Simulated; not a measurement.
# Charge state −3 of V_Ga-O_N in GaN (F-43m), part 2 of 2

How does the lattice of GaN (F-43m) respond to V_Ga-O_N at charge −3, and which states lie at the filling edge? The model is a cell of 54 host atoms with 1 site emptied and O put on another atom's site.

Plane-wave PAW DFT, r2SCAN; relaxation and single points of a defect supercell at fixed charge in a uniform background.

So far: Set-up; Geometry, r2SCAN.

## (3) Levels and charges at this geometry

Level of this step: plane-wave PAW DFT, r2SCAN; single point of a charged defect supercell on the structure relaxed with r2SCAN; PAW set soft_1.

This run also reports how far each state near the gap is spread, and the spin density at the nuclei.

Contents of qm3_M1.point/input.yaml:

```yaml
crystal:
  checkpoint: "../qm3_M1.relax.run"
  host: checkpoint
total_charge: -3
basis:
  ecutwfc: 500
  xc_grid: 2
hamiltonian:
  xc: r2scan
  pseudopotentials: { kind: paw, paw: { folder: soft_1 } }
kpoints:
  mp_grid: { grid: [2, 2, 2], shift: [0.5, 0.5, 0.5] }
magnetization:
  spin_polarized: true
  initial_magnetization: 1
  spin_locking: { lock_magnetization: hard }
scf:
  occupations: { method: fixed }
  max_iter: 100
output:
  forces: true
  eigenvalues: true
  charged_corrections:
    epsilon: 6.0
    static_epsilon: 10.56
    defect_position: [0.375, 0.541667, 0.708333]
  eigenstates: { localisation: true }
  populations: true
  efg: {}
checkpoint:
  read: "../qm3_M1.relax.run"
  write: "../qm3_M1.point.run"
  compress: false
  write_wavefunctions: false
  write_every: 100000
```

Launch:

```bash
$ dft run input.yaml --threads 4 --pin off --max-ram 15073MiB --backend cpu --events-out ev --progress --plain --runs-dir out
```

Numbers of over 12 decimals in the logs are rounded to 6 here.

The log of the run:

```text
[...]
crystal.checkpoint: the structure is that of <dir>, a `relax` run, at its step 5: its result, under r2scan at a charge of -3 e; 53 atoms read, 0 with a starting moment; crystal.structure_sha256 for this input is
[...]
Crystal: 53 atoms, lattice volume = 614.353 Å³
Basis set: ecut = 500 eV, 15593 PW (Γ), exchange–correlation on 144×144×144 points (8 copies of the dense FFT grid, shifted against one another)
Bands: 292, of which v1, the nominal top of the filled ones, is band 239 counted from 1 (238 counted from 0)
Symmetry: 1 space group operations
[...]
k-points: 4 of 8 (time reversal used)
[...]
Stability of the state it starts from, as read at its close in the collinear treatment: not read, because the mixer in use, unlike msr1, does not test its closes by its own steps (another_mixer); its run was given moments
Starting moments: Σ|m| = 1 μB on 53 of 53 sites; this step starts from the density that it was given
[...]
SCF iter   1: F=—  HF=-109117.586842 eV  |F-HF|=—  |Δ(HF+E_count)|=         —  Δρ=5.07e-7 (↑5.03e-7 ↓5.07e-7)  dr2=4.25e-9  dr2_τ=2.56e-11  dr2_m=1.99e-13  M=1.000 μB ∫|m|=1.092 μB  β_m=1.20  ethr=3.47e-12  ⟨swp⟩=3.0  Hψ=5770  notcnv=0
[...]
SCF iter   2: F=-109117.586842 eV  HF=-109117.586842 eV  |F-HF|=4.77e-9  |Δ(HF+E_count)|=   4.76e-9  Δρ=4.07e-7 (↑4.07e-7 ↓4.06e-7)  dr2=2.86e-9  dr2_τ=1.56e-11  dr2_m=3.07e-14  M=1.000 μB ∫|m|=1.092 μB  ethr=1.00e-12  ⟨swp⟩=2.0  Hψ=4276  notcnv=0
SCF 1 converged in 2 iterations: F = -109117.586842 eV  dr2 = 2.86e-9
[...]
this state was not tested for a lower state beside it, because the mixer in use, unlike msr1, does not test its closes by its own steps (another_mixer; see scf.mixing.algorithm and scf.lower_state_search)
SCF converged after 2 iterations
Magnetization: 1.0000 μB (239.0000 up, 238.0000 down)
Absolute magnetization: 1.0458 μB (∫|ρ↑−ρ↓|, with the PAW one-centre terms)
[...]
Per-site moments (μB) at R_I (Å): [(0.00312038, 0.800999), (0.021760, 0.804844), (0.00300778, 0.801126), [... 50 left out ...]
Free energy (F): -109117.586842 eV
[...]
Internal energy: -109117.586842 eV  (E = F + TS)
E sigma→0 (E₀):  -109117.586842 eV
Fermi energy:    12.286167 (↑ 12.748522, ↓ 10.035183) eV
[...]
--- Forces (eV/Å), atoms counted from 1 ---
  atom   1  Ga     0.00037406     0.00021361     0.00153407
  atom   2  N     -0.00005090    -0.00013128    -0.00016263
  [... 10 atoms left out ...]
  atom  13  Ga     0.00064933     0.00063301    -0.00099681
  [... 4 atoms left out ...]
  atom  18  N      0.00088016    -0.00098213    -0.00078512
  [... 6 atoms left out ...]
  atom  25  Ga    -0.00217602     0.00027157    -0.00185940
  [... 3 atoms left out ...]
  atom  29  Ga     0.00042281     0.00182512    -0.00041578
  atom  30  O      0.00052854     0.00149651     0.00120834
  atom  31  Ga     0.00115050     0.00077416     0.00001670
  [... 2 atoms left out ...]
  atom  34  N     -0.00049083    -0.00004121     0.00060968
  atom  35  N     -0.00068645     0.00021580    -0.00080226
  [... 10 atoms left out ...]
  atom  46  Ga    -0.00163451     0.00147393    -0.00162002
  [... 5 atoms left out ...]
  atom  52  Ga     0.00048326     0.00062932     0.00102445
  [... 1 atom left out ...]
  max |Σ_I F_I| component: 3.98e-3 eV/Å
--- PAW observables at the nuclei: V_zz in 10²¹ V/m², potentials from the cell's mean, atoms counted from 1 ---
  [... 24 lines on atoms farther from the defect left out ...]
  atom  13  Ga V_zz =    -7.196783   η = 0.3229   by run symmetry: allowed
            electrostatic potential = -4135.032611 V   contact ρ = 191347.242044 e/Å³   contact ρ_s (e/Å³): all electrons +0.427729, valence +0.421995
  [... 8 lines on atoms farther from the defect left out ...]
  atom  18  N  V_zz =    -5.293235   η = 0.0199   by run symmetry: allowed
[...]
atom  25  Ga V_zz =    +5.297999   η = 0.3164   by run symmetry: allowed
[...]
atom  29  Ga V_zz =    +5.300818   η = 0.2991   by run symmetry: allowed
[...]
atom  30  O  V_zz =   -10.108912   η = 0.0212   by run symmetry: allowed
[...]
atom  31  Ga V_zz =    -7.212993   η = 0.3086   by run symmetry: allowed
[...]
atom  34  N  V_zz =    -5.294629   η = 0.0198   by run symmetry: allowed
[...]
atom  35  N  V_zz =    -5.190506   η = 0.0170   by run symmetry: allowed
[...]
atom  46  Ga V_zz =    +5.293348   η = 0.3168   by run symmetry: allowed
[...]
atom  52  Ga V_zz =    -7.211545   η = 0.3084   by run symmetry: allowed
[...]
--- Charged-cell corrections in eV (Makov–Payne, q = -3.000 e, ε = 6.000 of the electrons, 10.560 with the ions) ---
[...]
E_corr1          = +3.669272  (monopole, q²α_M/2εL)
  F Makov-Payne    = n/a  (the rows are of the electrons' constant alone; dft place-levels tells what screens the charge)
[...]
--- Band table (eV; the first three rows and the last of 8) ---
[...]
[... further k-points left out ...]
--- Löwdin populations: 53 sites ---
  site symbol       q [e]    m [muB]
     0     Ga     12.2171     0.0163
     1      N      5.8367     0.0259
  [... 10 atoms left out ...]
    12     Ga     12.2178     0.0089
  [... 4 atoms left out ...]
    17      N      5.8726     0.0164
  [... 6 atoms left out ...]
    24     Ga     12.1459     0.0262
  [... 3 atoms left out ...]
    28     Ga     12.1451     0.0253
    29      O      6.7201     0.0174
    30     Ga     12.2177     0.0087
  [... 2 atoms left out ...]
    33      N      5.8726     0.0164
    34      N      5.8725     0.0159
  [... 10 atoms left out ...]
    45     Ga     12.1459     0.0262
  [... 5 atoms left out ...]
    51     Ga     12.2177     0.0087
  [... 1 atom left out ...]
  spilling = 0.001936 (of n_electrons = 477.000000)
```

It took 1.9 min on 4 threads of Arm Neoverse V2, shared host; peak memory 4.7 GiB; 7.2 min of CPU time.

From eigenstates.tsv, first k-point; energies on the run's zero. The participation number counts the atoms that a state is spread over, of 53; bands count from 0.

| spin | band | energy (eV) | occupation | participation | largest share on | share |
| --- | --- | --- | --- | --- | --- | --- |
| down | 232 | 8.506 | 1.00 | 25.0 | N35 | 0.08 |
| down | 233 | 8.753 | 1.00 | 21.7 | N35 | 0.10 |
| down | 234 | 8.819 | 1.00 | 24.8 | N35 | 0.09 |
| down | 235 | 9.088 | 1.00 | 14.6 | N35 | 0.17 |
| down | 236 | 9.775 | 1.00 | 4.2 | N35 | 0.45 |
| down | 237 | 10.035 | 1.00 | 4.1 | N18 | 0.34 |
| down | 238 | 11.824 | 0.00 | 51.1 | N43 | 0.02 |
| down | 239 | 13.550 | 0.00 | 44.9 | O30 | 0.04 |
| down | 240 | 13.576 | 0.00 | 49.1 | Ga36 | 0.03 |
| down | 241 | 13.668 | 0.00 | 48.2 | Ga11 | 0.03 |
| down | 242 | 13.672 | 0.00 | 45.8 | Ga42 | 0.04 |
| up | 233 | 8.719 | 1.00 | 21.9 | N35 | 0.10 |
| up | 234 | 8.781 | 1.00 | 24.4 | N35 | 0.09 |
| up | 235 | 9.053 | 1.00 | 14.1 | N35 | 0.17 |
| up | 236 | 9.748 | 1.00 | 4.1 | N35 | 0.45 |
| up | 237 | 10.005 | 1.00 | 4.1 | N18 | 0.34 |
| up | 238 | 11.743 | 1.00 | 50.9 | N43 | 0.02 |
| up | 239 | 13.476 | 0.00 | 43.9 | O30 | 0.04 |
| up | 240 | 13.511 | 0.00 | 48.6 | Ga36 | 0.03 |
| up | 241 | 13.600 | 0.00 | 45.4 | Ga42 | 0.04 |
| up | 242 | 13.606 | 0.00 | 48.1 | Ga27 | 0.03 |
| up | 243 | 13.889 | 0.00 | 39.4 | O30 | 0.06 |

Löwdin populations of the atoms near the centre, and their excess over far atoms of the same element, which can also hold differences between inequivalent host sites (the log counts sites from 0):

| atom | distance from the centre (Å) | electrons | excess |
| --- | --- | --- | --- |
| O30 | 1.18 | 6.720 | - |
| Ga25 | 2.46 | 12.146 | -0.071 |
| Ga46 | 2.46 | 12.146 | -0.071 |
| Ga29 | 2.47 | 12.145 | -0.072 |
| N35 | 2.54 | 5.873 | 0.034 |
| N18 | 2.54 | 5.873 | 0.034 |
| N34 | 2.54 | 5.873 | 0.034 |
| Ga31 | 3.28 | 12.218 | 0.000 |

The atoms' spheres hold 0.59 of the 1 μB, none over 0.03 μB.

Contact couplings A = (2/3) μ0 ge μB gN μN ρs / (2S h), for each element's most abundant magnetic isotope:

| atom | isotope | distance from the centre (Å) | contact spin density (e/Å³) | A (MHz) |
| --- | --- | --- | --- | --- |
| Ga46 | 69Ga | 2.46 | 1.75 | 278.4 |
| Ga25 | 69Ga | 2.46 | 1.75 | 278.3 |
| Ga29 | 69Ga | 2.47 | 1.59 | 252.8 |
| Ga9 | 69Ga | 5.12 | 1.31 | 208.1 |
| Ga42 | 69Ga | 4.01 | 1.30 | 207.7 |
| Ga44 | 69Ga | 4.01 | 1.28 | 203.4 |
| Ga7 | 69Ga | 4.01 | 1.28 | 203.4 |
| Ga27 | 69Ga | 5.12 | 1.27 | 201.7 |
| Ga11 | 69Ga | 5.12 | 1.27 | 201.7 |
| Ga38 | 69Ga | 5.11 | 1.03 | 164.0 |

## (4) Results

| Property | Result |
| --- | --- |
| charge | −3 |
| total moment | 1.00 μB, locked in the input |
| energy gained in the first finished relaxation of this state as set up | 2.49 eV, from the randomly displaced start |
| largest displacement from the ideal sites | 0.21 Å |
| atoms nearest to the centre | O 1.18, Ga 2.46, Ga 2.46, Ga 2.47, N 2.54, N 2.54, N 2.54 Å |
| states at the filling edge | highest filled above lowest empty |

What this shows: At charge −3 the cell relaxes by 2.49 eV from its start (a figure that depends in part on that start) in its first finished relaxation; after the last one (r2SCAN) atoms stand up to 0.21 Å from the ideal sites. The energy fell by 2.492 eV from the randomly displaced start; against the sites as typed, O30 ends farthest off, by 0.21 Å, once the mean shift is taken out. Under r2SCAN at a 2×2×2 shifted mesh, the highest filled level lies above the lowest empty one, over k-points or spin channels, which fixed occupations don't describe. Under r2SCAN the spin or a carrier reads as spread out; as far as it is, those hyperfine couplings shrink as the cell grows and aren't those of a centre alone. Keep in mind: r2SCAN makes the gap too small and tends to spread out bound carriers.

[Logs are printed without paths, hosts, clocks, repeated set-up lines and the standing remarks that a program may print on its own settings, such as how far it seeks lower states.]

[Hosts, paths, dates, database ids (printed as entryN), source tags and the programs' standing remarks are cut or masked in the printed files.]

[A defect's name tells the site on which it was built; relaxed atoms can leave that site.]

[For some hosts the program warned that the k-mesh of the response run may be too coarse for force constants and the static dielectric constant; such warnings are not shown here.]
